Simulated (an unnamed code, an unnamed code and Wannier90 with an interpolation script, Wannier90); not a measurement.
# SrLaGaO4 (I4mm): quasiparticle bands by Wannier interpolation

Wanted: quasiparticle gap and band widths of SrLaGaO4 (I4mm) over the whole zone.

Method: LDA, Wannier functions and G0W0, plane waves, PAW, in the unnamed code.

## 1. The starting structure

The structure is tetragonal, space group I4mm (No. 107). The conventional cell has a = 3.900 Å, b = 3.900 Å, c = 12.590 Å, α = 90.00°, β = 90.00°, γ = 90.00°. Nearest to Sr lie 9 O at 2.43 to 2.78 Å. Nearest to La lie 9 O at 2.36 to 2.77 Å. Nearest to Ga lie 6 O at 1.95 to 2.13 Å. O has 2 Ga at 1.95 Å and 2 La at 2.60 Å and 2 Sr at 2.69 Å nearest. O has 1 Ga at 2.13 Å and 1 Sr at 2.43 Å and 4 La at 2.77 Å nearest. Nearest to O lie 1 Ga at 2.09 Å and 1 La at 2.36 Å and 4 Sr at 2.78 Å. Farther neighbours and most contacts between anions are not listed.

Structure file:

```cif
data_structure
_symmetry_space_group_name_H-M 'P 1'
_symmetry_Int_Tables_number 1
_cell_length_a 6.8726
_cell_length_b 6.8726
_cell_length_c 6.8726
_cell_angle_alpha 147.035
_cell_angle_beta 147.035
_cell_angle_gamma 47.312
_cell_volume 95.74
loop_
_atom_site_label
_atom_site_type_symbol
_atom_site_fract_x
_atom_site_fract_y
_atom_site_fract_z
_atom_site_occupancy
Sr1 Sr 0.64176 0.64176 0.00000 1
La2 La 0.35792 0.35792 0.00000 1
Ga3 Ga 0.00459 0.00459 0.00000 1
O4 O 0.99491 0.49491 0.50000 1
O5 O 0.49491 0.99491 0.50000 1
O6 O 0.83508 0.83508 0.00000 1
O7 O 0.17082 0.17082 0.00000 1
```

The cell and positions are those that the Materials Project relaxed with its own functionals (PBE, PBE+U or r2SCAN), kept fixed. At the settings of the band run the largest force is still 0.25 eV/Å. Spin-orbit coupling is left out unless a step names it. The default PAW set here is soft_2. Its files were made with PBE.

## 2. LDA bands

Levels along a band path, at the cheap level, show where the edges lie and whether the meshes to come will hold them.

This step: DFT, LDA, plane waves, PAW.

The input, input.yaml:

```yaml
crystal:
  lattice:
    - [-1.949933, 1.949933, 6.295103]
    - [1.949933, -1.949933, 6.295103]
    - [1.949933, 1.949933, -6.295103]
  atoms:
    - { symbol: Sr, position: [0.641764, 0.641764, 0.0] }
    - { symbol: La, position: [0.35792, 0.35792, 0.0] }
    - { symbol: Ga, position: [0.00459, 0.00459, 0.0] }
    - { symbol: O, position: [0.994913, 0.494913, 0.5] }
    - { symbol: O, position: [0.494913, 0.994913, 0.5] }
    - { symbol: O, position: [0.835076, 0.835076, 0.0] }
    - { symbol: O, position: [0.170824, 0.170824, 0.0] }
kpoints:
  mp_grid: { grid: [6, 6, 6] }
  band_path:
    path:
      - [[0.0, 0.0, 0.0], [0.0, 0.0, 0.5], [0.25, 0.25, 0.25], [0.0, 0.5, 0.0], [0.0, 0.0, 0.0], [0.5, 0.5, -0.5], [0.27398688, 0.72601312, -0.27398688]]
      - [[-0.27398688, 0.27398688, 0.27398688], [0.0, 0.0, 0.0]]
      - [[0.0, 0.0, 0.5], [-0.04797375, 0.04797375, 0.5]]
      - [[0.5, 0.5, -0.04797375], [0.5, 0.5, -0.5]]
    npoints: 10
hamiltonian:
  xc: lda
scf:
  occupations: { method: fermi_dirac, width: 0.02 }
  n_extra_bands: 50
output:
  eigenvalues: true
  forces: true
  stress: true
  fatbands: true
  write_density: true
  write_potential: true
  elf: true
  volumetric_format: npy
```

Started as:

```
$ dft run input.yaml --threads 4 --pin off --max-ram 18432MiB --backend cpu --events-out ev --progress --plain --runs-dir out
```

Numbers of over 12 decimals in the logs are rounded to 6 here.

Log:

```text
basis.fft_grid_basis auto: the FFT boxes are laid along the combinations [[1, -1, 0], [0, 1, 0], [1, 0, 1]] of the cell's own vectors, 5.515, 6.873 and 3.900 Å long. The dense box has 40×48×27 points. Along the cell's own vectors, as sized, it would have 48×48×48, 2.13 times as many. Of the 8 symmetry operations that the crystal satisfies within crystal.symmetry.tolerance (time reversal apart; of a slab, those that k [...]
La: projections on atomic orbitals take those of the free atom [Kr 4d10] 4f0 5s2 5p6 5d1 6s2, of charge +0.00 (hamiltonian.pseudopotentials.projection_atoms); the dataset's partial waves leave at most 1.9e-5 of an orbital's norm unspanned inside its sphere
scf.n_extra_bands = 50 over 29 filled bands (N_el = 58.0): the run solves 79 bands
Engine: dft, aarch64-unknown-linux-gnu
Pseudopotentials: kind: paw
Pseudopotential: Sr, paw, valence charge 10, recommended cutoff 420 eV (normal), Sr.paw
Pseudopotential: La, paw, valence charge 11, recommended cutoff 420 eV (normal), La.paw
Pseudopotential: Ga, paw, valence charge 13, recommended cutoff 420 eV (normal), Ga.paw
Pseudopotential: O, paw, valence charge 6, recommended cutoff 420 eV (normal), O.paw
Functional definition: SPW92
  exchange = slater_x
  correlation = pw_c
Crystal: 7 atoms, lattice volume = 95.742 Å³
Basis set: ecut = 420 eV, 1905 PW (Γ), FFT grids on a1−a2, a2, a1+a3
Bands: 79, of which v1, the nominal top of the filled ones, is band 29 counted from 1 (28 counted from 0)
Symmetry: 8 space group operations
Space group: I4mm (ITA 107), of the structure as read, at distance tolerance 4.6e-5 Å
k-points: 30 of 216 (time reversal used)
Non-local potential: Sr, projectors of the file, l = 0: 3, l = 1: 2, l = 2: 2
Non-local potential: La, projectors of the file, l = 0: 3, l = 1: 2, l = 2: 2, l = 3: 3
Non-local potential: Ga, projectors of the file, l = 0: 2, l = 1: 2, l = 2: 3, l = 3: 1
Non-local potential: O, projectors of the file, l = 0: 2, l = 1: 2, l = 2: 1
PAW form: soft (Blöchl's): semilocal exchange-correlation on the pseudo side does not see the compensation charge
PAW frozen core: Sr, regenerated for the run's functional, and the local potential with it (the file was generated under x = pbe(κ = 0.804, μ = 0.219515), c = pbe(β = 0.066725))
PAW frozen core: La, regenerated for the run's functional, and the local potential with it (the file was generated under x = pbe(κ = 0.804, μ = 0.219515), c = pbe(β = 0.066725))
PAW frozen core: Ga, regenerated for the run's functional, and the local potential with it (the file was generated under x = pbe(κ = 0.804, μ = 0.219515), c = pbe(β = 0.066725))
PAW frozen core: O, regenerated for the run's functional, and the local potential with it (the file was generated under x = pbe(κ = 0.804, μ = 0.219515), c = pbe(β = 0.066725))
PAW one-centre angular grid: Sr, 110 points (default); XC on 64 Gauss nodes
PAW one-centre angular grid: La, 590 points (default); XC on 64 Gauss nodes
PAW one-centre angular grid: Ga, 590 points (default); XC on 64 Gauss nodes
PAW one-centre angular grid: O, 110 points (default); XC on 64 Gauss nodes
Initial density: superposition of atomic densities (neutral atoms: chi_scale 0, normalization atom), corrected by the library's trained network
Initial wavefunctions: pseudopotential atomic-orbital guess
Functional: x = slater, c = lda
SCF iter   1: F=—  HF=-15458.245485 eV  |F-HF|=—  |Δ(HF+E_count)|=         —  Δρ=1.72e-2  dr2=2.58e-1  ethr=1.77e-3  ⟨swp⟩=6.0  Hψ=11869  notcnv=0  defer=887
preconditioner: auto → Resta (q_TF=auto, 2.510 Å⁻¹)  ε∞=2.3  [insulator: Δε(μ)=3.032 eV  Ē_g=24.069 eV  σ=0.020 eV  W_gap=1.00  n_scr=32 (ndim 8)  ℏωp=27.9 eV  f_vac=0.007  D(μ)=0.00/eV (n_scr^D=0)  ε∞_Penn≈2.3]
SCF iter   2: F=—  HF=-15458.198832 eV  |F-HF|=—  |Δ(HF+E_count)|=   4.67e-2  Δρ=7.96e-3  dr2=6.51e-2  ethr=4.45e-4  ⟨swp⟩=2.0  Hψ=2955  notcnv=0  defer=1187
SCF iter   3: F=—  HF=-15458.183446 eV  |F-HF|=—  |Δ(HF+E_count)|=   1.54e-2  Δρ=1.22e-3  dr2=9.03e-4  ethr=1.12e-4  ⟨swp⟩=2.0  Hψ=2182  notcnv=0  defer=1263
SCF iter   4: F=—  HF=-15458.182923 eV  |F-HF|=—  |Δ(HF+E_count)|=   5.23e-4  Δρ=4.80e-4  dr2=1.65e-4  ethr=1.56e-6  ⟨swp⟩=2.0  Hψ=2061  notcnv=0  defer=1264
SCF iter   5: F=—  HF=-15458.182836 eV  |F-HF|=—  |Δ(HF+E_count)|=   8.73e-5  Δρ=1.33e-4  dr2=2.06e-5  ethr=2.85e-7  ⟨swp⟩=2.0  Hψ=1722  notcnv=0  defer=1264
SCF iter   6: F=—  HF=-15458.182835 eV  |F-HF|=—  |Δ(HF+E_count)|=   1.21e-6  Δρ=3.53e-5  dr2=2.32e-6  ethr=3.55e-8  ⟨swp⟩=2.0  Hψ=1645  notcnv=0  defer=1264
SCF iter   7: F=—  HF=-15458.182834 eV  |F-HF|=—  |Δ(HF+E_count)|=   4.27e-7  Δρ=8.37e-6  dr2=1.30e-7  ethr=3.99e-9  ⟨swp⟩=2.0  Hψ=1379  notcnv=0  defer=1264
SCF iter   8: F=-15458.182834 eV  HF=-15458.182834 eV  |F-HF|=1.88e-9  |Δ(HF+E_count)|=   2.61e-8  Δρ=1.49e-6  dr2=2.80e-9  ethr=1.72e-10  ⟨swp⟩=17.4  Hψ=19734  notcnv=0
SCF 1 converged in 8 iterations: F = -15458.182834 eV  dr2 = 2.80e-9
[...]
NSCF: frozen V_eff on 94 k-points
SCF converged after 8 iterations
Free energy (F): -15458.182834 eV
Harris-Foulkes:  -15458.182834 eV  (|F-HF|=1.88e-9)
Internal energy: -15458.182834 eV  (E = F + TS)
E sigma→0 (E₀):  -15458.182834 eV
Fermi energy:    10.783235 eV
--- Per-component energies (eV) ---
  E_band       = -54.788254
  E_kinetic    = 1250.652310
  E_local      = -4388.237625  (includes V_loc(G=0)·N_el)
  E_nonlocal   = 940.662300
  E_hartree    = 1786.751322
  E_xc         = -669.690230
  E_vxc        = -742.430949  (∫ρ·V_xc dr)
  E_paw        = -10352.307197  (= ΣΔE_a)
  E_vpaw       = -688.945591  (= ΣTr[D̂ρ^β])
  E_aug_tail   = 0.009785  (compensation charges beyond the density's cutoff)
  E_ewald      = -4028.756517
  E_core_change = 2.733018  (= ΣΔE_core)
  E_smearing   = -0.000000  (= −TS)
  E_closure    = 0.000000  (closes the sum)
  Σ components = -15458.182834   (vs F -15458.182834, Δ=0.00e0)
--- Forces (eV/Å), atoms counted from 1 ---
  atom   1  Sr     0.00000000     0.00000000    -0.05991301
  atom   2  La    -0.00000000    -0.00000000     0.21181241
  atom   3  Ga     0.00000000     0.00000000     0.05576806
  atom   4  O      0.00000000     0.00000000    -0.05751955
  atom   5  O     -0.00000000    -0.00000000    -0.05751955
  atom   6  O      0.00000000     0.00000000     0.15880211
  atom   7  O      0.00000000     0.00000000    -0.25145992
  max |Σ_I F_I| component: 2.94e-5 eV/Å
--- Stress (GPa, compression-positive) ---
      -10.121276       0.000000       0.000000
        0.000000     -10.121276       0.000000
        0.000000       0.000000     -10.177745
  P = ⅓ Tr σ = -10.1401 GPa (-101.401 kbar)
--- Band table (eV; the first three rows and the last of 30) ---
  k-point 0: bands = [... 25 lower, 8.4458, 8.9039, 8.9039, 8.9812, 12.8618, 12.9234, 13.7368, 13.8478, ... 46 higher]
  k-point 1: bands = [... 25 lower, 8.1948, 8.3744, 8.9325, 9.1213, 13.1436, 13.7530, 13.8185, 13.9270, ... 46 higher]
  k-point 2: bands = [... 25 lower, 8.4834, 8.6110, 8.9952, 9.0244, 13.6060, 13.7238, 13.7689, 13.9129, ... 46 higher]
  k-point 29: bands = [... 25 lower, 8.6006, 8.6006, 8.9159, 8.9159, 12.3882, 13.2294, 13.5982, 13.8377, ... 46 higher]
```

Run time: 42 s. Hardware: 4 threads of Arm Neoverse V1, shared host; peak memory 0.76 GiB; 2.8 min of CPU time.

Numbers from this step:

```
pressure             : -10.14 GPa
filled bands         : 29
gap                  : 3.231 eV
valence top at       : k = (-0.137, 0.137, 0.137)
conduction bottom at : M
least direct gap     : 3.472 eV
```

The gap is indirect, with the least direct gap 0.24 eV higher. The pressure of -10 GPa says that this functional would shrink the cell; it is kept.

Electrostatic potential energy in the ac plane of the conventional cell at fractional y = 0.500, with atoms of Sr and La and Ga and O within 0.2 Å of it. With pseudopotentials it is smooth inside the atoms' cores, unlike the true potential.

Ten even steps from '_' (-50 eV) to '@' (14 eV), each cell a mean:
```
::==##@@@@@@@@%%@@@@@@@@**--
%%@@@@@@%%**++++++##%%@@@@%%
@@@@@@##==::----::--**%%@@@@
@@@@%%##--::++**--::++##@@@@
@@@@@@%%**==--::--==##%%@@@@
@@@@@@@@@@%%####%%%%@@@@@@@@
@@@@@@@@@@%%##**##@@@@@@@@@@
@@@@@@@@@@++::..--**@@@@@@@@
@@@@@@@@@@**==--++%%@@@@@@@@
@@@@@@@@@@@@%%%%@@@@@@@@@@@@
%%@@@@@@%%********##%%@@@@%%
..--**%%**++******++##%%++::
::==##%%##**++**++**%%%%++--
%%@@@@@@@@%%####%%%%@@@@@@%%
@@@@@@@@@@@@####%%@@@@@@@@@@
@@@@@@@@@@++::..--**@@@@@@@@
@@@@@@@@@@**==--==%%@@@@@@@@
@@@@@@@@@@@@@@@@@@@@@@@@@@@@
@@@@@@@@%%%%######%%@@@@@@@@
@@@@@@%%**::____..==##%%@@@@
@@@@@@%%==__________**%%@@@@
@@@@@@%%**--..__::==##@@@@@@
%%@@@@@@@@%%%%##%%%%@@@@@@%%
..--##@@@@@@@@@@@@@@@@@@++::
```
Columns run along a (3.9 Å; values clipped at the 3rd and 97th percentile), rows up along c (12.6 Å), edges of the conventional cell, whose origin can differ from the input's. Atoms in or near the plane, at fractional coordinates: Sr at (0.50, 0.14), La at (0.50, 0.86), Ga at (0.50, 0.50), O at (0.00, 0.49), O at (0.00, 0.99), O at (0.50, 0.34), O at (0.50, 0.67).

ELF in the ac plane of the conventional cell at fractional y = 0.500, with atoms of Sr and La and Ga and O within 0.2 Å of it. It is the smooth field of the valence electrons, not physical close to the nuclei.

Ten even steps from '_' (0.02) to '@' (0.83), each cell a mean:
```
##@@@@**::..........--%%@@%%
%%##++::==##%%%%%%**----**%%
::....++@@%%**++##@@%%--....
____::%%@@##::..==@@@@++..__
____..++%%@@%%##%%@@##--____
______..::--======--..______
____..==**##%%%%%%##++--..__
____--**@@@@##**%%@@%%++..__
____..==##@@%%%%@@%%**--____
::::....--==++**++==::....::
%%##++::..............==**%%
**%%%%==::________..::##@@##
##%%%%==::..______..::**@@%%
%%##==::..::::::::....--**%%
::....::==##%%%%%%**--......
____..++%%@@##**%%@@##--..__
____::**%%@@%%%%@@@@##==..__
____..::==++++**++==--..____
________::==++++==--..______
______==%%@@%%##@@@@##::____
____..**@@@@==::**@@@@--____
::::..--##@@%%%%@@@@++....::
%%%%++::..--++**==::..==##%%
**%%@@##::________..==%%@@%%
```
Columns run along a (3.9 Å), rows up along c (12.6 Å), edges of the conventional cell, whose origin can differ from the input's. Atoms in or near the plane, at fractional coordinates: Sr at (0.50, 0.14), La at (0.50, 0.86), Ga at (0.50, 0.50), O at (0.00, 0.49), O at (0.00, 0.99), O at (0.50, 0.34), O at (0.50, 0.67).

## 3. Overlaps and projections on 6×6×6

This step: overlaps and projections of LDA states for Wannier90, plane waves, PAW.

input.yaml, the sections that differ from step 2:

```yaml
kpoints:
  mp_grid: { grid: [6, 6, 6] }
scf:
  occupations: { method: fixed }
  n_extra_bands: 50
output:
  wannier:
    kmesh: [6, 6, 6]
    projections:
      - { species: La, l: d, shell: 5 }
      - { species: La, l: f, shell: 4 }
      - { species: O, l: p, shell: 2 }
    minimise: false
    seedname: w
    disentanglement: { window: [1.83, 18.54], frozen_window: [1.83, 12.89] }
# crystal, hamiltonian: as in step 2
```

Log:

```text
[...]
Crystal: 7 atoms, lattice volume = 95.742 Å³
Basis set: ecut = 420 eV, 1905 PW (Γ), FFT grids on a1+a3, a2+a3, a3
Bands: 79, of which v1, the nominal top of the filled ones, is band 29 counted from 1 (28 counted from 0)
Symmetry: 8 space group operations
[...]
k-points: 30 of 216 (time reversal used)
[...]
--- Band table (eV; the first three rows and the last of 30) ---
  k-point 0: bands = [... 25 lower, 8.4458, 8.9039, 8.9039, 8.9812, 12.8617, 12.9234, 13.7367, 13.8477, ... 46 higher]
  k-point 1: bands = [... 25 lower, 8.1948, 8.3744, 8.9325, 9.1213, 13.1435, 13.7530, 13.8184, 13.9270, ... 46 higher]
  k-point 2: bands = [... 25 lower, 8.4835, 8.6111, 8.9953, 9.0244, 13.6060, 13.7238, 13.7688, 13.9128, ... 46 higher]
  k-point 29: bands = [... 25 lower, 8.6007, 8.6007, 8.9159, 8.9159, 12.3881, 13.2294, 13.5982, 13.8376, ... 46 higher]
[key lines of the parts left out:]
SCF converged after 9 iterations
Free energy (F): -15458.182834 eV
Fermi energy:    9.133505 eV
```

Wall time 24 s (4 threads); peak memory 0.95 GiB; 84 s of CPU time.

[end of part 1 of 3]

[Paths, hosts, dates, memory and timing lines, banners, echoed tables and standing remarks are left out of the program output.]

[Logs are printed without paths, hosts, clocks, repeated set-up lines and the standing remarks that a program may print on its own settings, such as how far it seeks lower states.]

[Runs of the session that timed out or met a known fault of the program may be left out.]

[Hosts, paths, dates, database ids (printed as entryN), source tags and the programs' standing remarks are cut or masked in the printed files.]
